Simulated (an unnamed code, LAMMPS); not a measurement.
# A ladder of settings on amorphous Zn25Hg15S40 (80 atoms), part 2 of 3

Aim: see how far forces, energy and pressure of amorphous Zn25Hg15S40 (80 atoms) move when the settings change, and what each change costs. A setting counts as converged where the r.m.s. difference of forces stays under 1 % of the r.m.s. force.

unnamed code; Kohn-Sham DFT, PBE, PAW (set soft_2), plane waves.

The cell: 25 Zn, 15 Hg and 40 S. The quench rate of 3 K/ps far exceeds what a furnace or splat quench reaches. The network of bonds at the start is that of the classical potential that made the cell. Only the Γ point is sampled, in a cell whose shortest periodic width is 12 Å. Spin–orbit coupling is left out.

So far. Step 3 (Plane-wave single point): The r.m.s. force component of 0.29 eV/Å and the pressure of 0.14 GPa set the scale for the differences below.

## 4. Dispersion D3(BJ)

Semilocal functionals miss long-range dispersion, so a term for it is added. Such a term doesn't depend on the density, so the levels stay.

This step: Kohn-Sham DFT, PBE+D3(BJ), PAW (set soft_2), plane waves (unnamed code).

Contents of input.yaml:

```yaml
crystal:
  lattice:
    - [12.1288, 0.0, 0.0]
    - [0.0, 12.1288, 0.0]
    - [0.0, 0.0, 12.1288]
  atoms:
    [... the 80 atom lines of step 3 ...]
kpoints:
  mp_grid: { grid: [1, 1, 1] }
hamiltonian:
  xc: pbe
  dispersion: d3bj
scf:
  occupations: { method: fermi_dirac, width: 0.05 }
output:
  forces: true
  stress: true
  populations: intrinsic
  dos:
    method: { smearing: { sigma: 0.1 } }
    de: 0.1
    projected: { site_lists: { Hg: [Hg], S: [S], Zn: [Zn] } }
  eigenvalues: true
```

Launch:

```
$ dft run input.yaml --threads 8 --pin off --max-ram 15872MiB --backend cpu --events-out ev --progress --plain --runs-dir out
```

Numbers of over 12 decimals in the logs are rounded to 6 here.

Log:

```text
[...]
Crystal: 80 atoms, lattice volume = 1784.241 Å³
Basis set: ecut = 420 eV, 34889 PW (Γ), exchange–correlation on 180×180×180 points (8 copies of the dense FFT grid, shifted against one another)
Bands: 504, of which v1, the nominal top of the filled ones, is band 420 counted from 1 (419 counted from 0)
Symmetry: 1 space group operations
[...]
k-points: 1
[...]
SCF iter   1: F=—  HF=-326311.641411 eV  |F-HF|=—  |Δ(HF+E_count)|=         —  Δρ=3.25e-3  dr2=7.74e-1  ethr=1.77e-3  ⟨swp⟩=6.0  Hψ=1813  notcnv=0  defer=25
[...]
SCF iter  17: F=—  HF=-326311.568682 eV  |F-HF|=—  |Δ(HF+E_count)|=   4.74e-8  Δρ=2.40e-6  dr2=2.19e-7  ethr=6.59e-11  ⟨swp⟩=2.0  Hψ=744  notcnv=0  defer=67
SCF iter  18: F=-326311.568682 eV  HF=-326311.568682 eV  |F-HF|=8.46e-8  |Δ(HF+E_count)|=   7.10e-9  Δρ=1.58e-6  dr2=9.98e-8  ethr=1.19e-11  ⟨swp⟩=10.0  Hψ=2176  notcnv=0
SCF 1 converged in 18 iterations: F = -326311.568682 eV  dr2 = 9.98e-8
[...]
SCF converged after 18 iterations
Free energy (F): -326311.568682 eV
[...]
Internal energy: -326311.404530 eV  (E = F + TS)
E sigma→0 (E₀):  -326311.486606 eV
Entropy (-TS):   -0.164152 eV (-2.052 meV/atom)
Fermi energy:    7.171231 eV
[...]
Σ components = -326311.568682   (vs F -326311.568682, Δ=0.00e0)
--- Forces (eV/Å), atoms counted from 1 ---
  atom   1  Zn    -0.08098891    -0.12205639     0.13831141
  atom   2  Zn     0.02364770     0.00034145     0.10618620
  atom   3  Zn    -0.10763958    -0.24776080     0.04541624
  atom   4  Zn     0.09791963    -0.68336499    -0.23650970
[...]
atom  80  S     -0.15572937     0.59539319     0.02001806
  max |Σ_I F_I| component: 3.01e-5 eV/Å
--- Stress (GPa, compression-positive) ---
       -1.575550       0.395444      -0.449016
        0.395444      -1.454882       0.356200
       -0.449016       0.356200      -3.587382
  P = ⅓ Tr σ = -2.2059 GPa (-22.059 kbar)
--- Band table (eV) ---
[...]
--- intrinsic populations: 80 sites ---
  site symbol       q [e]
     0     Zn     10.7686
     1     Zn     10.7790
     2     Zn     10.7548
[...]
79      S      7.1859
  spilling = 0.000000 (of n_electrons = 840.000000)
```

Elapsed: 22 s, on 8 threads of Intel Xeon Platinum 8259CL at 2.50GHz (Skylake/Cascade Lake), shared host; peak memory 2.9 GiB.

Forces differ from the reference by 8.5 meV/Å r.m.s., 2.9 % of their size; the pressure by -2.4 GPa.

## 5. JTH PAW set (1080 eV)

Another set of potentials is tried, to see how much of the result hangs on them. The valence count goes from 840 to 720 electrons, so the frozen core changes too. Besides, the cutoff goes from 420 to 1080 eV.

This step: Kohn-Sham DFT, PBE, PAW (jth set), plane waves (unnamed code).

input.yaml, the sections that differ from step 4:

```yaml
hamiltonian:
  xc: pbe
  pseudopotentials: { kind: paw, source: jth }
output:
  forces: true
  stress: true
  populations: true
  dos:
    method: { smearing: { sigma: 0.15 } }
    de: 0.1
    projected: { site_lists: { Hg: [Hg], S: [S], Zn: [Zn] } }
  eigenvalues: true
# crystal, kpoints, scf: as in step 4
```

Log:

```text
Warning: <dir> the checks of this Zn dataset prove no rule for summing its radial tables, as where they were carried onto another mesh than they were made on, and Gregory's rule is taken, under which a leading mesh point left out moves its sums only by what lay on the interval it spanned. [...]
Warning: <dir> the checks of this Hg dataset prove no rule for summing its radial tables, as where they were carried onto another mesh than they were made on, and Gregory's rule is taken, under which a leading mesh point left out moves its sums only by what lay on the interval it spanned. [...]
Warning: <dir> the checks of this S dataset prove no rule for summing its radial tables, as where they were carried onto another mesh than they were made on, and Gregory's rule is taken, under which a leading mesh point left out moves its sums only by what lay on the interval it spanned. [...]
Zn: the atomic-orbital manifold (DFT+U, Löwdin projections, local orbitals and cRPA, Wannier's trial orbitals, embedding regions) does not hold these wavefunctions of the record as the file stores them: 0S (norm 16.808163, read as unbound), 0P (norm 5.918536, [...]
[...]
Crystal: 80 atoms, lattice volume = 1784.241 Å³
Basis set: ecut = 1080 eV, 143761 PW (Γ), exchange–correlation on 320×320×320 points (8 copies of the dense FFT grid, shifted against one another)
Bands: 440, of which v1, the nominal top of the filled ones, is band 360 counted from 1 (359 counted from 0)
Symmetry: 1 space group operations
[...]
k-points: 1
[...]
SCF iter   1: F=—  HF=-283341.065113 eV  |F-HF|=—  |Δ(HF+E_count)|=         —  Δρ=4.90e-2  dr2=9.33e1  ethr=3.10e-3  ⟨swp⟩=11.0  Hψ=3340  notcnv=0  defer=43
[...]
SCF iter  22: F=—  HF=-283323.508011 eV  |F-HF|=—  |Δ(HF+E_count)|=   1.80e-8  Δρ=1.80e-6  dr2=1.26e-7  ethr=4.78e-11  ⟨swp⟩=2.0  Hψ=674  notcnv=0  defer=63
SCF iter  23: F=-283323.508011 eV  HF=-283323.508011 eV  |F-HF|=4.62e-8  |Δ(HF+E_count)|=   5.65e-9  Δρ=1.18e-6  dr2=5.47e-8  ethr=1.39e-11  ⟨swp⟩=22.0  Hψ=3801  notcnv=0
SCF 1 converged in 23 iterations: F = -283323.508011 eV  dr2 = 5.47e-8
[...]
SCF converged after 23 iterations
Free energy (F): -283323.508011 eV
[...]
Internal energy: -283323.342971 eV  (E = F + TS)
E sigma→0 (E₀):  -283323.425491 eV
Entropy (-TS):   -0.165040 eV (-2.063 meV/atom)
Fermi energy:    6.995611 eV
[...]
Σ components = -283323.508011   (vs F -283323.508011, Δ=0.00e0)
--- Forces (eV/Å), atoms counted from 1 ---
  atom   1  Zn    -0.07795897    -0.11800550     0.14195283
  atom   2  Zn     0.02189526     0.00649218     0.09840563
  atom   3  Zn    -0.10593146    -0.24209517     0.03519132
  atom   4  Zn     0.11691263    -0.68791905    -0.23893421
[...]
atom  80  S     -0.13861646     0.62957777     0.02837364
  max |Σ_I F_I| component: 7.37e-5 eV/Å
--- Stress (GPa, compression-positive) ---
        0.773764       0.402554      -0.441400
        0.402554       0.941630       0.360273
       -0.441400       0.360273      -1.210805
  P = ⅓ Tr σ = 0.1682 GPa (1.682 kbar)
--- Band table (eV) ---
[...]
--- Löwdin populations: 80 sites ---
  site symbol       q [e]
     0     Zn     10.7251
     1     Zn     10.7456
     2     Zn     10.7194
[...]
79      S      6.7263
  spilling = 0.007957 (of n_electrons = 720.000000)
```

Elapsed: 1.7 min, on 8 threads; peak memory 11 GiB.

Notices of the run: radial quadrature taken.

Keys that differ from the reference: hamiltonian.pseudopotentials.kind = "paw" and hamiltonian.pseudopotentials.source = "jth".

Forces differ from the reference by 9.0 meV/Å r.m.s., 3.1 % of their size; the pressure by +0.024 GPa.

## 6. Cutoff 200 eV

The basis is cut, and this run measures the price in accuracy. It goes from 420 to 200 eV.

This step: Kohn-Sham DFT, PBE, PAW (set soft_2), plane waves (unnamed code).

input.yaml: that of step 5 with these lines changed.

```diff
@@ -11,3 +11,2 @@
   xc: pbe
-  pseudopotentials: { kind: paw, source: jth }
 scf:
@@ -23 +22,3 @@
   eigenvalues: true
+basis:
+  ecutwfc: "200 eV"
```

Log:

```text
Warning: basis.ecutwfc = 200 eV is below the records' recommended 420 eV, and the density's cutoff is lower with it unless basis.ecutrho_ratio is high enough to keep the records' density cutoff: compare with a run at a higher cutoff
[...]
Crystal: 80 atoms, lattice volume = 1784.241 Å³
Basis set: ecut = 200 eV, 11459 PW (Γ), exchange–correlation on 120×120×120 points (8 copies of the dense FFT grid, shifted against one another)
Bands: 504, of which v1, the nominal top of the filled ones, is band 420 counted from 1 (419 counted from 0)
Symmetry: 1 space group operations
[...]
k-points: 1
[...]
SCF iter   1: F=—  HF=-326009.994605 eV  |F-HF|=—  |Δ(HF+E_count)|=         —  Δρ=7.38e-2  dr2=5.03e1  ethr=1.77e-3  ⟨swp⟩=5.0  Hψ=1626  notcnv=0  defer=67
[...]
SCF iter  20: F=-325958.079951 eV  HF=-325958.079951 eV  |F-HF|=2.76e-8  |Δ(HF+E_count)|=   1.06e-8  Δρ=1.10e-6  dr2=4.13e-8  ethr=1.19e-11  ⟨swp⟩=10.0  Hψ=1988  notcnv=0
SCF 1 converged in 20 iterations: F = -325958.079951 eV  dr2 = 4.13e-8
[...]
SCF converged after 20 iterations
Free energy (F): -325958.079951 eV
[...]
Internal energy: -325957.914497 eV  (E = F + TS)
E sigma→0 (E₀):  -325957.997224 eV
Entropy (-TS):   -0.165453 eV (-2.068 meV/atom)
Fermi energy:    7.140559 eV
[...]
--- Forces (eV/Å), atoms counted from 1 ---
  atom   1  Zn    -0.13497585    -0.10672262     0.14050385
  atom   2  Zn    -0.03458155    -0.07273699     0.09879940
  atom   3  Zn    -0.07975904    -0.20782396    -0.02520250
  atom   4  Zn    -0.00609886    -0.54777688    -0.15278908
  atom   5  Zn     0.11503787    -0.20763294    -0.11282260
  atom   6  Zn    -0.25888600    -0.18509612     0.23457094
  atom   7  Zn     0.44950122    -0.16035955    -0.05663539
  atom   8  Zn    -0.29643791    -0.17387604    -0.11978155
  atom   9  Zn    -0.17825368     0.22674775     0.05078268
  atom  10  Zn     0.03987622     0.32112893    -0.15891144
  atom  11  Zn    -0.03685554    -0.05342415     0.36207009
  atom  12  Zn     0.10628485    -0.15927093    -0.31015471
  atom  13  Zn    -0.21301660     0.17330340     0.13703793
  atom  14  Zn     0.03511663    -0.19592725    -0.21053929
[...]
atom  79  S     -0.39864140     0.19850066     0.38178067
  atom  80  S     -0.13569792     0.60808781     0.01821000
  max |Σ_I F_I| component: 1.34e-4 eV/Å
--- Stress (GPa, compression-positive) ---
        1.109911       0.463621      -0.445285
        0.463621       1.301040       0.324242
       -0.445285       0.324242      -0.699888
  P = ⅓ Tr σ = 0.5704 GPa (5.704 kbar)
--- Band table (eV) ---
[...]
--- Löwdin populations: 80 sites ---
  site symbol       q [e]
     0     Zn     10.7366
     1     Zn     10.7453
     2     Zn     10.7234
[...]
79      S      7.0152
  spilling = 0.009379 (of n_electrons = 840.000000)
```

Wall time 10 s (8 threads); peak memory 1.3 GiB.

The program notes that the cutoff lies under the one recommended for these potentials.

Forces differ from the reference by 73 meV/Å r.m.s., 25 % of their size, far over a tolerance of 1 %; the energy by +4114 meV/atom and the pressure by +0.43 GPa. The setting is coarser than the default on purpose.

## 7. Functional r2SCAN (500 eV)

The meta-GGA r2SCAN uses the kinetic energy density as well as the density and its gradient. Besides, the cutoff goes from 420 to 500 eV.

This step: Kohn-Sham DFT, r2SCAN, PAW (set soft_2), plane waves (unnamed code).

input.yaml: that of step 6 with these lines changed.

```diff
@@ -10,3 +10,3 @@
 hamiltonian:
-  xc: pbe
+  xc: r2scan
 scf:
@@ -22,3 +22 @@
   eigenvalues: true
-basis:
-  ecutwfc: "200 eV"
```

Log:

```text
[...]
Crystal: 80 atoms, lattice volume = 1784.241 Å³
Basis set: ecut = 500 eV, 45385 PW (Γ), exchange–correlation on 360×360×360 points (64 copies of the dense FFT grid, shifted against one another)
Bands: 504, of which v1, the nominal top of the filled ones, is band 420 counted from 1 (419 counted from 0)
Symmetry: 1 space group operations
[...]
k-points: 1
[...]
SCF iter   1: F=—  HF=-326827.366411 eV  |F-HF|=—  |Δ(HF+E_count)|=         —  Δρ=1.31e-2  dr2=2.23e0  dr2_τ=4.87e-1  ethr=1.77e-3  ⟨swp⟩=6.0  Hψ=1827  notcnv=0  defer=28
[...]
SCF iter  19: F=—  HF=-326827.235627 eV  |F-HF|=—  |Δ(HF+E_count)|=   3.33e-8  Δρ=2.34e-6  dr2=2.10e-7  dr2_τ=1.19e-9  ethr=6.25e-11  ⟨swp⟩=2.0  Hψ=627  notcnv=0  defer=72
SCF iter  20: F=-326827.235627 eV  HF=-326827.235627 eV  |F-HF|=5.12e-8  |Δ(HF+E_count)|=   2.00e-8  Δρ=1.43e-6  dr2=7.18e-8  dr2_τ=4.83e-10  ethr=1.19e-11  ⟨swp⟩=11.0  Hψ=2308  notcnv=0
SCF 1 converged in 20 iterations: F = -326827.235627 eV  dr2 = 7.18e-8
[...]
SCF converged after 20 iterations
Free energy (F): -326827.235627 eV
[...]
Internal energy: -326827.080000 eV  (E = F + TS)
E sigma→0 (E₀):  -326827.157813 eV
Entropy (-TS):   -0.155627 eV (-1.945 meV/atom)
Fermi energy:    7.021062 eV
[...]
Σ components = -326827.235627   (vs F -326827.235627, Δ=0.00e0)
--- Forces (eV/Å), atoms counted from 1 ---
  atom   1  Zn    -0.09578671    -0.16138893     0.17867616
  atom   2  Zn    -0.01294869     0.03543890     0.14087624
  atom   3  Zn    -0.13179093    -0.26210057     0.08178589
  atom   4  Zn     0.08835356    -0.68145372    -0.23056149
[...]
atom  80  S     -0.16631127     0.58087447     0.04056683
  max |Σ_I F_I| component: 5.28e-5 eV/Å
--- Stress (GPa, compression-positive) ---
       -1.032261       0.419970      -0.533844
        0.419970      -0.994288       0.370401
       -0.533844       0.370401      -3.297530
  P = ⅓ Tr σ = -1.7747 GPa (-17.747 kbar)
--- Band table (eV) ---
[...]
--- Löwdin populations: 80 sites ---
  site symbol       q [e]
     0     Zn     10.7143
     1     Zn     10.7239
     2     Zn     10.6999
[...]
79      S      7.0461
  spilling = 0.009297 (of n_electrons = 840.000000)
```

Run time: 58 s. Hardware: 8 threads; peak memory 5.4 GiB.

Forces differ from the reference by 49 meV/Å r.m.s., 17 % of their size; the pressure by -1.9 GPa.

## 8. Changed: scf.n_extra_bands = 4 and scf.occupations.width = 0.01

Changed here: scf.n_extra_bands = 4 and scf.occupations.width = 0.01.

This step: Kohn-Sham DFT, PBE, PAW (set soft_2), plane waves (unnamed code).

input.yaml: that of step 7 with these lines changed.

```diff
@@ -10,5 +10,6 @@
 hamiltonian:
-  xc: r2scan
+  xc: pbe
 scf:
-  occupations: { method: fermi_dirac, width: 0.05 }
+  occupations: { method: fermi_dirac, width: 0.01 }
+  n_extra_bands: 4
 output:
```

Log:

```text
[...]
Crystal: 80 atoms, lattice volume = 1784.241 Å³
Basis set: ecut = 420 eV, 34889 PW (Γ), exchange–correlation on 180×180×180 points (8 copies of the dense FFT grid, shifted against one another)
Bands: 424, of which v1, the nominal top of the filled ones, is band 420 counted from 1 (419 counted from 0)
Symmetry: 1 space group operations
[...]
k-points: 1
[...]
SCF iter   1: F=—  HF=-326287.228402 eV  |F-HF|=—  |Δ(HF+E_count)|=         —  Δρ=4.19e-3  dr2=1.19e0  ethr=1.77e-3  ⟨swp⟩=6.0  Hψ=1707  notcnv=0
[...]
SCF iter  15: F=—  HF=-326287.139259 eV  |F-HF|=—  |Δ(HF+E_count)|=   2.05e-8  Δρ=1.81e-6  dr2=1.35e-7  ethr=4.32e-11  ⟨swp⟩=2.0  Hψ=745  notcnv=0
SCF iter  16: F=-326287.139259 eV  HF=-326287.139259 eV  |F-HF|=5.32e-8  |Δ(HF+E_count)|=   4.77e-9  Δρ=1.25e-6  dr2=6.41e-8  ethr=1.19e-11  ⟨swp⟩=3.0  Hψ=1207  notcnv=0
SCF 1 converged in 16 iterations: F = -326287.139259 eV  dr2 = 6.41e-8
[...]
SCF converged after 16 iterations
Free energy (F): -326287.139259 eV
[...]
Internal energy: -326287.135232 eV  (E = F + TS)
E sigma→0 (E₀):  -326287.137246 eV
Entropy (-TS):   -0.004027 eV (-0.050 meV/atom)
Fermi energy:    7.165183 eV
[...]
Σ components = -326287.139259   (vs F -326287.139259, Δ=0.00e0)
--- Forces (eV/Å), atoms counted from 1 ---
  atom   1  Zn    -0.07988551    -0.10602111     0.14481367
  atom   2  Zn     0.01985611     0.00347723     0.09797088
  atom   3  Zn    -0.10379574    -0.24465910     0.04790553
  atom   4  Zn     0.12433214    -0.70395845    -0.24413019
[...]
atom  80  S     -0.14766269     0.58735641     0.02347276
  max |Σ_I F_I| component: 4.91e-5 eV/Å
--- Stress (GPa, compression-positive) ---
        0.757087       0.391595      -0.429113
        0.391594       0.902862       0.344749
       -0.429113       0.344749      -1.272676
  P = ⅓ Tr σ = 0.1291 GPa (1.291 kbar)
--- Band table (eV) ---
[...]
--- Löwdin populations: 80 sites ---
  site symbol       q [e]
     0     Zn     10.7441
     1     Zn     10.7571
     2     Zn     10.7301
[...]
79      S      7.0077
  spilling = 0.009608 (of n_electrons = 840.000000)
```

The job ended after 18 s (8 threads; peak memory 2.8 GiB; 2.1 min of CPU time).

Forces differ from the reference by 21 meV/Å r.m.s., 7.1 % of their size, far over a tolerance of 1 %; the energy by +1.1 meV/atom.

## 9. Cost against change

Differences are against the plane-wave reference (Kohn-Sham DFT, PBE, PAW (set soft_2), plane waves), whose r.m.s. force component is 0.292 eV/Å. Energies are set beside the reference only for runs with its functional, potentials and electron count. The program adds a Pulay correction for the finite basis to its stress, so pressure follows the cutoff otherwise than in a code without one. Times are for 8 threads of Intel Xeon Platinum 8259CL at 2.50GHz (Skylake/Cascade Lake), shared host. The reference's time includes Bader charges and grids, which some other runs skip.

| run | Δ force, r.m.s. (meV/Å) | share of r.m.s. force (%) | Δ energy (meV/atom) | Δ pressure (GPa) | cycles | time | host memory (GiB) |
| --- | --- | --- | --- | --- | --- | --- | --- |
| reference | - | - | - | - | 18 | 2.9 min | 2.9 |
| dispersion D3(BJ) | 8.48 | 2.90 | - | -2.35 | 18 | 22 s | 2.9 |
| JTH PAW set (1080 eV) | 9.03 | 3.09 | - | 0.0241 | 23 | 1.7 min | 11 |
| cutoff 200 eV | 72.6 | 24.9 | 4114 | 0.426 | 20 | 10 s | 1.3 |
| functional r2SCAN (500 eV) | 49.2 | 16.8 | - | -1.92 | 20 | 58 s | 5.4 |
| scf.n_extra_bands = 4 and scf.occupations.width = 0.01 | 20.6 | 7.07 | 1.11 | -0.015 | 16 | 18 s | 2.8 |

(Part 2 of 3 ends here.)

[Logs are printed without paths, hosts, clocks, repeated set-up lines and the standing remarks that a program may print on its own settings, such as how far it seeks lower states.]

[Hosts, paths, dates, database ids (printed as entryN), source tags and the programs' standing remarks are cut or masked in the printed files.]
